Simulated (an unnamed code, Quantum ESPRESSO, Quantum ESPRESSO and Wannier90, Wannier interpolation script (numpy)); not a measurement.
**1 ML Fe on W(110), 1 substrate layers: intrinsic Hall effects**

How large a transverse current does the Berry curvature of 1 ML Fe on W(110), 1 substrate layers drive, and how does it follow the filling?

Method: PBE, plane waves, spinors with spin–orbit coupling; Wannier interpolation, in Quantum ESPRESSO and Wannier90.

## Step 1: Starting point

The cell holds 2 atoms: 1 W and 1 Fe. Cell: a = 2.741 Å, b = 2.741 Å, c = 16.101 Å, α = 90.0°, β = 90.0°, γ = 109.5°. pseudomorphic film on the measured substrate lattice, hard-sphere layer spacings, unrelaxed, 14 A of vacuum. Vacuum lies along c.

 

## Step 2: Self-consistent run

Anomalous and spin Hall currents need spin–orbit coupling here, so the states are spinors from the start. The run fixes the density and the energy scale for the windows of the Wannier step. With the coupling on, the direction of the moments lowers the symmetry and decides which components may be finite.

Starting order: parallel moments, majority spin along (0.00, 0.00, 1.00).

Input file scf.in:

```
&control
  calculation = 'scf', prefix = 'w', outdir = './tmp', pseudo_dir = './pseudo'
/
&system
  ibrav = 0, nat = 2, ntyp = 2
  ecutwfc = 77
  occupations = 'smearing', smearing = 'fd', degauss = 0.003675
  nbnd = 55
  noncolin = .true., lspinorb = .true.
  starting_magnetization(2) = 0.262, angle1(2) = 0.0000, angle2(2) = 0.0000
/
&electrons
  conv_thr = 1e-09, mixing_beta = 0.4, mixing_mode = 'plain', electron_maxstep = 100
/
CELL_PARAMETERS angstrom
 1.58234500 -2.23777400 0.00000000
 1.58234500 2.23777400 0.00000000
 0.00000000 0.00000000 16.10117400
ATOMIC_SPECIES
 W 1.0 W.upf
 Fe 1.0 Fe.upf
ATOMIC_POSITIONS crystal
 W 0.00000000 0.00000000 0.43475100
 Fe 0.50000000 0.50000000 0.56524900
K_POINTS automatic
 8 8 1 0 0 0
```

Started as:

```sh
$ OMP_NUM_THREADS=1 mpirun -n 2 pw.x -nk 2 -in scf.in > scf.out
```

Log:

```text
[excerpt: banner, timings and solver notes left out]
Program PWSCF v.7.5 starts
     bravais-lattice index     =            0
     lattice parameter (alat)  =       5.1792  a.u.
     unit-cell volume          =     769.4875 (a.u.)^3
     number of atoms/cell      =            2
     number of atomic types    =            2
     number of electrons       =        30.00
     number of Kohn-Sham states=           55
     kinetic-energy cutoff     =      77.0000  Ry
     charge density cutoff     =     308.0000  Ry
     scf convergence threshold =      1.0E-09
     mixing beta               =       0.4000
     number of iterations used =            8  plain     mixing
     Exchange-correlation= PBE
                           (   1   4   3   4   0   0   0)
     Noncollinear calculation with spin-orbit
     celldm(1)=   5.179176  celldm(2)=   0.000000  celldm(3)=   0.000000
     celldm(4)=   0.000000  celldm(5)=   0.000000  celldm(6)=   0.000000
     crystal axes: (cart. coord. in units of alat)
               a(1) = (   0.577350  -0.816497   0.000000 )
               a(2) = (   0.577350   0.816497   0.000000 )
               a(3) = (   0.000000   0.000000   5.874835 )
     reciprocal axes: (cart. coord. in units 2 pi/alat)
               b(1) = (  0.866025 -0.612372  0.000000 )
[... cut ...]
     estimated scf accuracy    <       0.00000276 Ry
     total magnetization       =     0.00     0.00     2.59 Bohr mag/cell
     absolute magnetization    =     3.20 Bohr mag/cell
     iteration # 56     ecut=    77.00 Ry     beta= 0.40
     total energy              =    -402.44035186 Ry
     estimated scf accuracy    <       0.00000207 Ry
     total magnetization       =     0.00     0.00     2.59 Bohr mag/cell
     absolute magnetization    =     3.20 Bohr mag/cell
     iteration # 57     ecut=    77.00 Ry     beta= 0.40
     total energy              =    -402.44046598 Ry
     estimated scf accuracy    <       0.00000127 Ry
     total magnetization       =    -0.00    -0.00     2.60 Bohr mag/cell
     absolute magnetization    =     3.18 Bohr mag/cell
     iteration # 58     ecut=    77.00 Ry     beta= 0.40
     total energy              =    -402.44094942 Ry
     estimated scf accuracy    <       0.00000064 Ry
     total magnetization       =     0.00     0.00     2.60 Bohr mag/cell
     absolute magnetization    =     3.19 Bohr mag/cell
     iteration # 59     ecut=    77.00 Ry     beta= 0.40
     total energy              =    -402.44095395 Ry
     estimated scf accuracy    <       0.00000099 Ry
     total magnetization       =     0.00    -0.00     2.60 Bohr mag/cell
     absolute magnetization    =     3.19 Bohr mag/cell
     iteration # 60     ecut=    77.00 Ry     beta= 0.40
     iteration # 60     ecut=    77.00 Ry     beta= 0.40
```

Run time: 25 min. Hardware: 2 MPI ranks of Arm Neoverse V1, shared host.

The run was cut off at its time limit.

## Step 3: Results

```yaml
hall_conductivities: none obtained
```

The self-consistent run was stopped at its time limit, so no Wannier model was built.

[Logs and program files are shortened in this print: banners, set-up blocks, solver, clock and traceback lines can be left out without a mark of their own.]

[Logs are printed without paths, hosts, clocks, repeated set-up lines and the standing remarks that a program may print on its own settings, such as how far it seeks lower states.]

[Hosts, paths, dates, database ids (printed as entryN), source tags and the programs' standing remarks are cut or masked in the printed files.]

[Where a cell is said to come from a database of computed structures, the database is the Materials Project.]

[Lattice constants of own cells that a recipe calls measured were typed without a cited source.]
